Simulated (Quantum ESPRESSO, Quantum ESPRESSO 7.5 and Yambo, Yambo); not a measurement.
**BiTeI (1T monolayer (Janus)): Bethe-Salpeter spectra with Yambo**

How far does the k mesh set the exciton binding of BiTeI (1T monolayer (Janus))?

Method: PBE and many-body steps on it, plane waves, in Quantum ESPRESSO 7.5 and Yambo 5.3.0.

### 1. Set-up

The cell holds 3 atoms: 1 Bi, 1 Te and 1 I. Its edges and angles: a = 4.427 Å, b = 4.427 Å, c = 16.000 Å, α = 90.0°, β = 90.0°, γ = 120.0°. Vacuum lies along c.

The structure was relaxed with PBE. The runs that relaxed it are not among those shown. Spin-orbit coupling is left out unless a step names it.

### 2. Empty states on the mesh, 6×6×1 mesh, 163 bands

This step: Quantum ESPRESSO 7.5; DFT, PBE, plane waves, norm-conserving pseudopotentials.

The sums over transitions need many empty states on a uniform mesh; this step solves for them.

pw.in

```
&control
  calculation = 'nscf'
  prefix = 'x'
  outdir = 'o'
  pseudo_dir = 'pseudo'
/
&system
  ibrav = 0
  nat = 3
  ntyp = 3
  ecutwfc = 88.0
  nbnd = 163
  force_symmorphic = .true.
/
&electrons
  conv_thr = 1e-9
  electron_maxstep = 80
  diago_full_acc = .true.
  diago_thr_init = 5e-6
/
ATOMIC_SPECIES
  Bi 208.98 Bi.upf
  Te 127.6 Te.upf
  I 126.9 I.upf
CELL_PARAMETERS angstrom
  4.4266797409 0.0000000003 0.0000000000
  -2.2133398707 3.8336171099 0.0000000000
  0.0000000000 0.0000000000 16.0000000000
ATOMIC_POSITIONS crystal
  Bi 0.0000000000 0.0000000000 0.5075591276
  Te 0.3333333333 0.6666666667 0.6141496707
  I 0.6666666667 0.3333333333 0.3782912017
K_POINTS automatic
  6 6 1 0 0 0
```

On the command line:

```console
OMP_NUM_THREADS=1 mpirun -n 8 pw.x -nk 4 -in pw.in > pw.out
```

The log of the run:

```text
Program PWSCF v.7.5 starts

     This program is part of the open-source Quantum ESPRESSO suite
     for quantum simulation of materials; please cite
         "P. Giannozzi et al., J. Phys.:Condens. Matter 21 395502 (2009);
         "P. Giannozzi et al., J. Phys.:Condens. Matter 29 465901 (2017);
         "P. Giannozzi et al., J. Chem. Phys. 152 154105 (2020);
     in publications or presentations arising from this work. More details at

     Atomic positions and unit cell read from directory:
     o/x.save/

     Message from routine setup:
[...]
16.7131  16.7673  17.1790  17.5677  17.6184  17.9299  18.0116  18.4328
     [... 9 further rows ...]
    33.1112  33.1571  33.3412  33.4790  33.5540  33.9977  34.0077  34.2107
    34.3663  34.7833  34.8019

          k = 0.0000-0.5774 0.0000 ( 25498 PWs)   bands (ev):

     [... further k-points ...]

     highest occupied, lowest unoccupied level (ev):    -0.0089    1.5470

     XML data file, pseudopotentials, collected wavefunctions

=------------------------------------------------------------------------------=
   JOB DONE.
=------------------------------------------------------------------------------=
```

Run time: 93 s. Hardware: 8 MPI ranks of Arm Neoverse V2, shared host; peak memory 2 GiB; 10 min of CPU time.

This step gave:

- gap: 1.556 eV
- k of the valence top: 0, 0.1667, 0
- k of the conduction bottom: 0, 0, 0
- least direct gap: 1.915 eV
- k points computed: 7
- lowest point of the top converged band, above the valence top: 33.72 eV

On this mesh the gap is 1.556 eV.

The density comes from a self-consistent run that is not shown.

### 3. Conversion and set-up

This step: Yambo 5.3.0; conversion and set-up on PBE, plane waves, norm-conserving pseudopotentials.

The states are converted to the many-body program's format and the q mesh is built.

On the command line:

```console
(cd o/x.save; p2y > p2y.log; mv SAVE ../..); yambo > setup.log
```

The log of the run:

```text
 Yambo, version 5.3.0

 [02] CORE Variables Setup
 =========================

  [02.01] Unit cells
  ==================

  Cell kind             :  HCP
  Atoms in the cell     :  Bi  Te  I
  number of Bi atoms    :  1
  number of Te atoms    :  1
  number of I  atoms    :  1

  List of atomic masses
  Mass of Bi    :  208.9800
  Mass of Te    :  127.6000
  Mass of I     :  126.9000

  List of atomic coordinates    : [cc]
  Bi1       :   0.00000   0.00000  15.34636  order 1
  Te1       : -0.73322E-09   4.8297       18.569      order 2
[...]
BZ  Q-points                                      :   36

 K/Q-points units:
 rlu = crystal or reduced units; cc = cartesian coordinates; iku = interal k-units

 Q [1]          [rlu]:  0.000000  0.000000  0.000000
 Q [2]          [rlu]: -0.80264E-18  0.16667       0.0000
 Q [3]          [rlu]: -0.16053E-17  0.33333       0.0000
 Q [4]          [rlu]:  0.24079E-17 -0.50000       0.0000
 Q [5]          [rlu]:  0.166667  0.166667  0.000000
 Q [6]          [rlu]:  0.166667  0.333333  0.000000
 Q [7]          [rlu]:  0.333333  0.333333  0.000000

  [03.01] X indexes
  =================

   [03.01.01] Sigma indexes
   ========================

 [06] Game Over & Game summary
```

### 4. Screening and self-energy, 6×6×1 mesh, 163 bands, screening to 108.8 eV

Now the one-shot GW correction: screening in the RPA, then the self-energy of the levels asked for.

This step: G0W0 on PBE, plane waves, norm-conserving pseudopotentials.

gw1.in

```
HF_and_locXC
gw0
dyson
ppa
em1d
rim_cut
rim_w
RandQpts= 3000000
RandGvec= 100 RL
CUTGeo= "slab z"
RandGvecW= 9 RL
EXXRLvcs= 88 Ry
VXCRLvcs= 352 Ry
Chimod= "HARTREE"
% BndsRnXp
 1 | 163 |
%
NGsBlkXp= 8 Ry
% LongDrXp
 1 | 1 | 0 |
%
% GbndRnge
 1 | 163 |
%
DysSolver= "n"
ExtendOut
PPAPntXp= 27.21138 eV
% QPkrange
 2 | 2 | 35 | 38 |
 1 | 1 | 35 | 38 |
%
```

On the command line:

```console
OMP_NUM_THREADS=2 mpirun -n 4 yambo -F gw1.in -J gw1 -C gw1 > gw1.log
```

The log of the run:

```text
 Yambo, version 5.3.0

 [02] CORE Variables Setup
 =========================

  [... cell, symmetries and grids as in the set-up ...]

  [02.05] Energies & Occupations
  ==============================

  [X] === General ===
  [X] Electronic Temperature                        :  0.000000  0.000000 [eV K]
  [X] Bosonic    Temperature                        :  0.000000  0.000000 [eV K]
  [X] Finite Temperature mode                       : no
  [X] El. density                                   :  0.26517E+24 [cm-3]
[...]
Sc bands terminator                              : no
  Sx RL components                                 :  25543

  QP @ state[ 1 ] K range                          :  1  2
  QP @ state[ 1 ] b range                          :   35   38
  GF energies kind                                 : Perdew, Burke & Ernzerhof(X)+Perdew, Burke & Ernzerhof(C)
  GF WF`s kind                                     : Perdew, Burke & Ernzerhof(X)+Perdew, Burke & Ernzerhof(C)
  Xs energies kind                                 : Perdew, Burke & Ernzerhof(X)+Perdew, Burke & Ernzerhof(C)
  Xs WF`s kind                                     : Perdew, Burke & Ernzerhof(X)+Perdew, Burke & Ernzerhof(C)

 [14] Game Over & Game summary
```

Numbers from this step:

| Item | Value |
| --- | --- |
| G0W0 gap on the points computed | 2.488 eV |
| starting gap on the mesh | 1.556 eV |
| k of the valence top | 0, 0.1667, 0 |
| k of the conduction bottom | 0, 0, 0 |
| least direct G0W0 gap on the computed points | 2.903 eV |

The gap on the mesh goes from 1.56 eV to 2.49 eV, a correction of +0.93 eV.

The gap opens by 0.932 eV; the next steps shift the empty bands rigidly by 0.988 eV, the correction at the start's least direct gap. The exciton steps add spin-orbit coupling, which this shift does not hold.

### 5. Empty states on the mesh, 6×6×1 mesh, 128 bands

This step: Quantum ESPRESSO 7.5; DFT, PBE with spin-orbit coupling, plane waves, norm-conserving pseudopotentials.

pw.in: that of step 2 with these lines changed.

```diff
@@ -11,4 +11,6 @@
   ecutwfc = 88.0
-  nbnd = 163
+  nbnd = 128
   force_symmorphic = .true.
+  noncolin = .true.
+  lspinorb = .true.
 /
```

On the command line:

```console
OMP_NUM_THREADS=1 mpirun -n 8 pw.x -nk 4 -in pw.in > pw.out
```

The log of the run:

```text
[banner, memory and clock lines left out]
Program PWSCF v.7.5 starts

     Atomic positions and unit cell read from directory:
     o/x.save/

     Message from routine setup:
     using ibrav=0 with symmetry is DISCOURAGED, use correct ibrav instead

     bravais-lattice index     =            0
     lattice parameter (alat)  =       8.3652  a.u.
     unit-cell volume          =    1832.3289 (a.u.)^3
     number of atoms/cell      =            3
     number of atomic types    =            3
     number of electrons       =        64.00
[...]
[... 4 further rows ...]
[...]
k =-0.0000 0.3849 0.0000 ( 25550 PWs)   bands (ev):

  -158.4456-158.4456-152.4073-152.4073-115.2591-115.2591-108.9952-108.9952
  -105.5577-105.5577-105.5413-105.5413 -84.3616 -84.3616 -84.3614 -84.3614
[...]
[... 4 further rows ...]
    13.7368  13.7589  14.0640  14.0661  14.1976  14.2161  14.3577  14.4112
    14.5161  14.5298  14.5672  14.5717  14.7403  14.7431  14.8015  14.8428

          k = 0.0000-0.5774 0.0000 ( 25498 PWs)   bands (ev):

     [... further k-points ...]

     highest occupied, lowest unoccupied level (ev):    -0.0021    0.7034

     XML data file, pseudopotentials, collected wavefunctions
```

Run time: 76 s. Hardware: 8 MPI ranks; peak memory 2.9 GiB; 9.2 min of CPU time.

Numbers from this step:

| Quantity | Value |
| --- | --- |
| gap | 0.7054 eV |
| k of the valence top | 0, 0.1667, 0 |
| k of the conduction bottom | 0, 0, 0 |
| least direct gap | 0.8702 eV |
| k points computed | 7 |
| lowest point of the top converged band, above the valence top | 14.84 eV |

On this mesh the gap is 0.705 eV.

The density comes from a self-consistent run that is not shown, made with spin-orbit coupling and fully relativistic files.

### 6. Conversion and set-up

This step: Yambo 5.3.0; conversion and set-up on PBE with spin-orbit coupling, plane waves, norm-conserving pseudopotentials.

On the command line:

```console
(cd o/x.save; p2y > p2y.log; mv SAVE ../..); yambo > setup.log
```

The log of the run:

```text
 Yambo, version 5.3.0

 [02] CORE Variables Setup
 =========================

  [02.01] Unit cells
  ==================

  Cell kind             :  HCP
  Atoms in the cell     :  Bi  Te  I
  number of Bi atoms    :  1
  number of Te atoms    :  1
  number of I  atoms    :  1

  List of atomic masses
  Mass of Bi    :  208.9800
  Mass of Te    :  127.6000
  Mass of I     :  126.9000

  List of atomic coordinates    : [cc]
  Bi1       :   0.00000   0.00000  15.34636  order 1
  Te1       : -0.73322E-09   4.8297       18.569      order 2
[...]
BZ  Q-points                                      :   36

 K/Q-points units:
 rlu = crystal or reduced units; cc = cartesian coordinates; iku = interal k-units

 Q [1]          [rlu]:  0.000000  0.000000  0.000000
 Q [2]          [rlu]: -0.80264E-18  0.16667       0.0000
 Q [3]          [rlu]: -0.16053E-17  0.33333       0.0000
 Q [4]          [rlu]:  0.24079E-17 -0.50000       0.0000
 Q [5]          [rlu]:  0.166667  0.166667  0.000000
 Q [6]          [rlu]:  0.166667  0.333333  0.000000
 Q [7]          [rlu]:  0.333333  0.333333  0.000000

  [03.01] X indexes
  =================

   [03.01.01] Sigma indexes
   ========================

 [06] Game Over & Game summary
```

(Continued in part 2 of 3.)

[Paths, hosts, dates, memory and timing lines, banners, echoed tables and standing remarks are left out of the program output.]

[Logs are printed without paths, hosts, clocks, repeated set-up lines and the standing remarks that a program may print on its own settings, such as how far it seeks lower states.]

[Runs of the session that timed out or met a known fault of the program may be left out.]

[Hosts, paths, dates, database ids (printed as entryN), source tags and the programs' standing remarks are cut or masked in the printed files.]
